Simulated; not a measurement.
# Na on Hf(0001): change of the work function, part 4 of 6

How does Na on the fcc site change the work function of Hf(0001) as the layer fills?

Plane-wave DFT, PBEsol, built-in PAW.

So far, work function, upper face (eV): step 2 (the clean slab) 4.38; step 3 (37 atoms, coverage 0.111 ML, cell 3x3) 3.18; step 4 (17 atoms, coverage 0.25 ML, cell 2x2) 2.26.

## Step 6: The slab at 0.25 ML, atoms frozen

This step: plane-wave DFT, PBEsol, built-in PAW.

To see where the charge goes, the covered slab, the bare substrate and the adsorbate layer are each run at the same frozen positions and on the same grid.

input.yaml

```yaml
crystal:
  lattice:
    - [6.4, 0.0, 0.0]
    - [3.2, 5.5425625842, 0.0]
    - [0.0, 0.0, 28.5027885456]
  atoms:
    - { symbol: Hf, position: [0.3333333333, 0.3333333333, 0.3157585787] }
    - { symbol: Hf, position: [0.0, 0.0, 0.4045639247] }
    - { symbol: Hf, position: [0.3340599147, 0.3340599147, 0.4947987439] }
    - { symbol: Hf, position: [-0.0011536097, -0.0011536097, 0.5766389718] }
    - { symbol: Hf, position: [0.3333333333, 0.8333333333, 0.3157585787] }
    - { symbol: Hf, position: [0.0, 0.5, 0.4045639247] }
    - { symbol: Hf, position: [0.3340599147, 0.8318801706, 0.4947987439] }
    - { symbol: Hf, position: [-0.0011536097, 0.5023072193, 0.5766389718] }
    - { symbol: Hf, position: [0.8333333333, 0.3333333333, 0.3157585787] }
    - { symbol: Hf, position: [0.5, 0.0, 0.4045639247] }
    - { symbol: Hf, position: [0.8318801706, 0.3340599147, 0.4947987439] }
    - { symbol: Hf, position: [0.5023072193, -0.0011536097, 0.5766389718] }
    - { symbol: Hf, position: [0.8333333333, 0.8333333333, 0.3157585787] }
    - { symbol: Hf, position: [0.5, 0.5, 0.4045639247] }
    - { symbol: Hf, position: [0.8333333333, 0.8333333333, 0.4935472265] }
    - { symbol: Hf, position: [0.5, 0.5, 0.5788177027] }
    - { symbol: Na, position: [0.1666666667, 0.1666666667, 0.675964815] }
kpoints:
  mp_grid: { grid: [6, 6, 1] }
hamiltonian:
  xc: pbesol
scf:
  occupations: { method: fermi_dirac, width: 0.1 }
  convergence: { dr2_threshold: 1.0e-08 }
efield:
  axis: 3
  dipole_correction: true
  ramp_position: 0.97
  ramp_width: 0.06
output:
  write_potential: true
  write_density: true
  volumetric_format: npy
```

Launch:

```
$ dft run input.yaml --threads 4 --pin off --max-ram 12288MiB --backend cpu --events-out ev --progress --plain --runs-dir out
```

Numbers of over 12 decimals in the logs are rounded to 6 here.

What it wrote:

```text
[...]
Crystal: 17 atoms, lattice volume = 1011.062 Å³
Basis set: ecut = 420 eV, 19859 PW (Γ)
Bands: 255, of which v1, the nominal top of the filled ones, is band 213 counted from 1 (212 counted from 0)
Symmetry: 6 space group operations
[...]
k-points: 7 of 36 (time reversal used)
[...]
SCF iter   1: F=—  HF=-251036.885949 eV  |F-HF|=—  |Δ(HF+E_count)|=         —  Δρ=7.12e-3  dr2=1.18e1  ethr=1.77e-3  p=0.437 e·Å  D=7.83e-2 V/Å  ΔV_dip=-2.23 eV  dr2_dipole=6.53e-2  V_vac-E_F(+/−)=2.34/4.58 eV  ⟨swp⟩=5.9  Hψ=5765  notcnv=0  defer=8
[...]
SCF iter  11: F=-251036.524805 eV  HF=-251036.524805 eV  |F-HF|=4.37e-10  |Δ(HF+E_count)|=   1.00e-8  Δρ=4.40e-7  dr2=4.90e-9  ethr=2.35e-12  p=0.429 e·Å  D=7.68e-2 V/Å  ΔV_dip=-2.19 eV  dr2_dipole=4.39e-11  V_vac-E_F(+/−)=2.26/4.45 eV  ⟨swp⟩=21.9  Hψ=11968  notcnv=0
SCF 1 converged in 11 iterations: F = -251036.524805 eV  dr2 = 4.90e-9
[...]
SCF converged after 11 iterations
Free energy (F): -251036.524805 eV
[...]
Internal energy: -251035.777262 eV  (E = F + TS)
E sigma→0 (E₀):  -251036.151033 eV
Entropy (-TS):   -0.747543 eV (-43.973 meV/atom)
Fermi energy:    5.064425 eV
Dipole field:    D = 0.076843 V/Å  (p = 0.429357 e·Å, saw-weighted, corrected)
Work function:   Φ+ = 2.2625 eV   Φ− = 4.4527 eV
[...]
--- Band table (eV; the first three rows and the last of 7) ---
  k-point 0: bands = [... 209 lower, 5.1919, 5.4780, 5.5529, 5.5794, 5.5794, 5.8101, 6.0778, 6.0778, ... 38 higher]
  k-point 1: bands = [... 209 lower, 5.1574, 5.2706, 5.3860, 5.4235, 5.4285, 5.6349, 5.7923, 5.7937, ... 38 higher]
  k-point 2: bands = [... 209 lower, 4.8696, 4.9200, 5.0495, 5.0505, 5.0921, 5.2107, 5.4060, 5.4290, ... 38 higher]
  k-point 6: bands = [... 209 lower, 4.6143, 4.6225, 4.6460, 4.6563, 4.6640, 5.0309, 5.0716, 5.2110, ... 38 higher]
```

The job ended after 88 s (4 threads of Arm Neoverse V2, shared host; peak memory 5.2 GiB; 5.8 min of CPU time).

This step gave:

| Property | Result |
| --- | --- |
| energy at zero smearing | -251036.1510 eV |
| work function, upper face | 2.262 eV |
| dipole along the normal | 0.4294 e·Å |
| step between the vacuum levels | -2.190 eV |

The work function of the upper face is 2.26 eV.

## Step 7: The substrate of the 0.25 ML cell alone

System of this step: Na/Hf(0001), substrate alone, atoms held. The cell holds 16 atoms: 16 Hf. Cell: a = 6.400 Å, b = 6.400 Å, c = 28.503 Å, α = 90.0°, β = 90.0°, γ = 60.0°. Vacuum lies along c.

The second part, atoms unmoved.

Changes to input.yaml since step 6:

```diff
@@ -22,3 +22,2 @@
     - { symbol: Hf, position: [0.5, 0.5, 0.5788177027] }
-    - { symbol: Na, position: [0.1666666667, 0.1666666667, 0.675964815] }
 kpoints:
```

What it wrote:

```text
[...]
Crystal: 16 atoms, lattice volume = 1011.062 Å³
Basis set: ecut = 420 eV, 19859 PW (Γ)
Bands: 250, of which v1, the nominal top of the filled ones, is band 208 counted from 1 (207 counted from 0)
Symmetry: 6 space group operations
[...]
k-points: 7 of 36 (time reversal used)
[...]
SCF iter   1: F=—  HF=-249560.286996 eV  |F-HF|=—  |Δ(HF+E_count)|=         —  Δρ=7.41e-3  dr2=1.30e1  ethr=1.77e-3  p=-0.014 e·Å  D=-2.53e-3 V/Å  ΔV_dip=0.07 eV  dr2_dipole=8.60e-2  V_vac-E_F(+/−)=4.68/4.61 eV  ⟨swp⟩=6.1  Hψ=5682  notcnv=0  defer=13
[...]
SCF iter  11: F=-249559.912270 eV  HF=-249559.912270 eV  |F-HF|=1.46e-9  |Δ(HF+E_count)|=   3.13e-8  Δρ=5.93e-7  dr2=8.96e-9  ethr=2.40e-12  p=0.011 e·Å  D=1.90e-3 V/Å  ΔV_dip=-0.05 eV  dr2_dipole=4.14e-10  V_vac-E_F(+/−)=4.40/4.45 eV  ⟨swp⟩=20.7  Hψ=13252  notcnv=0
SCF 1 converged in 11 iterations: F = -249559.912270 eV  dr2 = 8.96e-9
[...]
SCF converged after 11 iterations
Free energy (F): -249559.912270 eV
[...]
Internal energy: -249559.133240 eV  (E = F + TS)
E sigma→0 (E₀):  -249559.522755 eV
Entropy (-TS):   -0.779030 eV (-48.689 meV/atom)
Fermi energy:    4.226804 eV
Dipole field:    D = 0.001884 V/Å  (p = 0.010528 e·Å, saw-weighted, corrected)
Work function:   Φ+ = 4.3975 eV   Φ− = 4.4512 eV
[...]
--- Band table (eV; the first three rows and the last of 7) ---
  k-point 0: bands = [... 204 lower, 4.3802, 4.3811, 4.7634, 4.7793, 4.7793, 4.7855, 5.0041, 5.2386, ... 38 higher]
  k-point 1: bands = [... 204 lower, 4.3398, 4.3635, 4.5815, 4.6104, 4.6214, 4.6269, 4.8019, 4.9923, ... 38 higher]
  k-point 2: bands = [... 204 lower, 4.0599, 4.1040, 4.1557, 4.2238, 4.2287, 4.2878, 4.4696, 4.5848, ... 38 higher]
  k-point 6: bands = [... 204 lower, 3.7980, 3.8055, 3.8088, 3.8124, 3.8197, 3.8312, 4.1982, 4.2343, ... 38 higher]
```

Elapsed: 85 s, on 4 threads; peak memory 5.1 GiB.

This step gave:

| Property | Result |
| --- | --- |
| energy at zero smearing | -249559.5228 eV |
| work function, upper face | 4.398 eV |
| work function, lower face | 4.451 eV |
| dipole along the normal | 0.01053 e·Å |
| step between the vacuum levels | -0.05371 eV |

The work function of the upper face is 4.40 eV.

## Step 8: The adsorbate layer of the 0.25 ML cell alone

System of this step: Na/Hf(0001), adsorbate layer alone, atoms held. The cell holds 1 atom: 1 Na. Cell: a = 6.400 Å, b = 6.400 Å, c = 28.503 Å, α = 90.0°, β = 90.0°, γ = 60.0°. Vacuum lies along c.

The third part; a free layer of atoms may carry a moment, so spin is on.

input.yaml, the sections that differ from step 7:

```yaml
crystal:
  lattice:
    - [6.4, 0.0, 0.0]
    - [3.2, 5.5425625842, 0.0]
    - [0.0, 0.0, 28.5027885456]
  atoms:
    - { symbol: Na, position: [0.1666666667, 0.1666666667, 0.675964815], spin: 1.0 }
magnetization:
  spin_polarized: true
# kpoints, hamiltonian, scf, efield, output: as in step 7
```

What it wrote:

```text
[...]
Crystal: 1 atoms, lattice volume = 1011.062 Å³
Basis set: ecut = 420 eV, 19859 PW (Γ)
Bands: 9, of which v1, the nominal top of the filled ones, is band 5 counted from 1 (4 counted from 0)
Symmetry: 12 space group operations
k-points: 7 of 36
[...]
Starting moments: Σ|m| = 1 μB on 1 of 1 site
[...]
SCF iter   8: F=—  HF=-1474.793816 eV  |F-HF|=—  |Δ(HF+E_count)|=   3.22e-3  Δρ=1.27e-3 (↑1.26e-3 ↓1.27e-3)  dr2=4.58e-7  dr2_m=1.48e-2  M=0.089 μB ∫|m|=0.090 μB  β_m=0.58  ethr=1.56e-8  p=0.000 e·Å  D=6.61e-7 V/Å  ΔV_dip=-0.00 eV  dr2_dipole=5.18e-12  V_vac-E_F(+/−)=2.81/2.81 eV  ⟨swp⟩=3.4  Hψ=259  notcnv=0
[...]
spin-set hold released at iteration 8 (site moments contracting): the magnetisation degrees of freedom join the quasi-Newton model from the next iteration; the mixer history was flushed
SCF iter   9: F=—  HF=-1474.795466 eV  |F-HF|=—  |Δ(HF+E_count)|=   1.65e-3  Δρ=5.49e-4 (↑5.47e-4 ↓5.49e-4)  dr2=4.79e-7  dr2_m=2.78e-3  M=0.078 μB ∫|m|=0.078 μB  β_m=1.20  ethr=5.08e-9  p=0.000 e·Å  D=1.07e-6 V/Å  ΔV_dip=-0.00 eV  dr2_dipole=4.82e-14  V_vac-E_F(+/−)=2.81/2.81 eV  ⟨swp⟩=3.2  Hψ=278  notcnv=0  κ⁻¹=1.0e0(r=1)
density mixer auto → broyden: no gap read (density of states about μ 0.98 of a free-electron gas's, 40 screened modes)
SCF iter  10: F=—  HF=-1474.796371 eV  |F-HF|=—  |Δ(HF+E_count)|=   9.05e-4  Δρ=2.55e-5 (↑2.55e-5 ↓2.35e-5)  dr2=8.57e-7  dr2_m=5.53e-6  M=0.052 μB ∫|m|=0.052 μB  β_m=1.20  ethr=5.08e-9  p=0.000 e·Å  D=1.14e-6 V/Å  ΔV_dip=-0.00 eV  dr2_dipole=9.37e-13  V_vac-E_F(+/−)=2.81/2.81 eV  ⟨swp⟩=3.1  Hψ=275  notcnv=0  κ⁻¹=1.8e-4(r=2)
[...]
SCF iter  17: F=-1474.797662 eV  HF=-1474.797662 eV  |F-HF|=7.01e-9  |Δ(HF+E_count)|=   1.47e-9  Δρ=2.70e-8 (↑2.67e-8 ↓2.70e-8)  dr2=1.32e-11  dr2_m=6.04e-12  M=-0.000 μB ∫|m|=0.000 μB  ethr=1.00e-12  p=0.000 e·Å  D=6.28e-7 V/Å  ΔV_dip=-0.00 eV  dr2_dipole=4.68e-17  V_vac-E_F(+/−)=2.82/2.82 eV  ⟨swp⟩=2.1  Hψ=249  notcnv=0
SCF 1 converged in 17 iterations: F = -1474.797662 eV  dr2 = 1.32e-11
[...]
WARN: the starting moments were not kept: the SCF closed with an absolute magnetisation of 2.1e-5 μB, where they sum to 1 μB in size (1 site). That is at most 0.1 of that sum. Measured as dr2_m measures the in/out step, that magnetisation stands 5.0e-11 eV from none, at or under the dr2_threshold of 1.0e-8 eV: it is no larger than a step whose dr2_m would equal this threshold. The system may hold no moment; this SCF  [...]
[...]
this state was not tested for a lower state beside it, because the mixer in use, unlike msr1, does not test its closes by its own steps (another_mixer; see scf.mixing.algorithm and scf.lower_state_search)
SCF converged after 17 iterations
Magnetization: -0.0000 μB (4.5000 up, 4.5000 down)
Absolute magnetization: 0.0000 μB (∫|ρ↑−ρ↓|, with the PAW one-centre terms)
[...]
Per-site moments (μB) at R_I (Å): [(-1.3018646398517602e-5, 2.640000)]
Free energy (F): -1474.797662 eV
[...]
Internal energy: -1474.733494 eV  (E = F + TS)
E sigma→0 (E₀):  -1474.765578 eV
Entropy (-TS):   -0.064169 eV (-64.169 meV/atom)
Fermi energy:    -2.589592 eV
Dipole field:    D = 0.000001 V/Å  (p = 0.000004 e·Å, saw-weighted, corrected)
Work function:   Φ+ = 2.8158 eV   Φ− = 2.8159 eV
[...]
--- Band table (eV; the first three rows and the last of 14) ---
[...]
```

Elapsed: 5.7 s, on 4 threads; peak memory 1 GiB.

Numbers from this step:

* energy at zero smearing: -1474.7656 eV
* work function, upper face: 2.816 eV
* dipole along the normal: 3.53e-6 e·Å

At this spacing and smearing the free layer keeps no moment.

## Step 9: Density difference at 0.25 ML

This step: plane-wave DFT, PBEsol, built-in PAW; density difference on adsorption.

The densities of the parts are taken from that of the whole and averaged over planes; the first moment of what is left gives the step in the potential.

This step gave:

```yaml
largest_charge_moved: 0.006284 e/Å²
potential_step_from_the_moved_charge: -2.136 eV
```

The electron density difference oscillates, so the rows of the table below give means over windows of 1 Å about each position, cut where the curve ends. Its maxima inside the range that stand out by 2 % of the span (Å: e/Å³): 10.1: 1.5e-4, 13.4: 4.5e-4, 16.0: 4.0e-4, 18.0: 0.00818. Its minima: 11.4: -2.1e-4, 15.3: -8.3e-4, 16.9: -0.00421, 20.3: -0.00334.

Planar mean, whole system less its parts. Table of electron density difference by z; means over each step:

z (Å), electron density difference (e/Å³) and a bar from the least value:
```
        5    0.00000 ########
        6    0.00000 ########
        7   -0.00001 ########
        8    0.00003 ########
        9   -0.00007 ########
       10    0.00009 ########
       11   -0.00006 ########
       12    0.00000 ########
       13    0.00030 #########
       14   -0.00019 ########
       15   -0.00068 ######
       16   -0.00015 ########
       17   -0.00165 ###
       18    0.00694 ##############################
       19    0.00149 #############
       20   -0.00262 
       21   -0.00241 #
       22   -0.00079 ######
       23   -0.00017 ########
       24   -0.00003 ########
       25   -0.00001 ########
       26    0.00000 ########
       27    0.00000 ########
```

Planar mean, whole system less its parts. Table of electrons moved below z by z:

| z (Å) | electrons moved below z (e/Å²) |
| --- | --- |
| 5 | -4.1e-7 |
| 6 | -1.8e-6 |
| 7 | -5.9e-6 |
| 8 | -4.1e-6 |
| 9 | -7.0e-6 |
| 10 | -1.5e-5 |
| 11 | 4.5e-5 |
| 12 | -5.5e-5 |
| 13 | 9.9e-5 |
| 14 | 2.2e-4 |
| 15 | -2.6e-4 |
| 16 | -6.2e-4 |
| 17 | -0.00256 |
| 18 | 0.00154 |
| 19 | 0.00622 |
| 20 | 0.00480 |
| 21 | 0.00179 |
| 22 | 4.2e-4 |
| 23 | 8.1e-5 |
| 24 | 1.4e-5 |
| 25 | 2.4e-6 |
| 26 | 4.1e-7 |

(Continued in part 5 of 6.)

[Logs are printed without paths, hosts, clocks, repeated set-up lines and the standing remarks that a program may print on its own settings, such as how far it seeks lower states.]

[Hosts, paths, dates, database ids (printed as entryN), source tags and the programs' standing remarks are cut or masked in the printed files.]

[Maps of the electrostatic potential energy from the program leave out the sawtooth potential of an applied field or a dipole correction, so their vacuum need not be flat; planar profiles and work functions include it.]
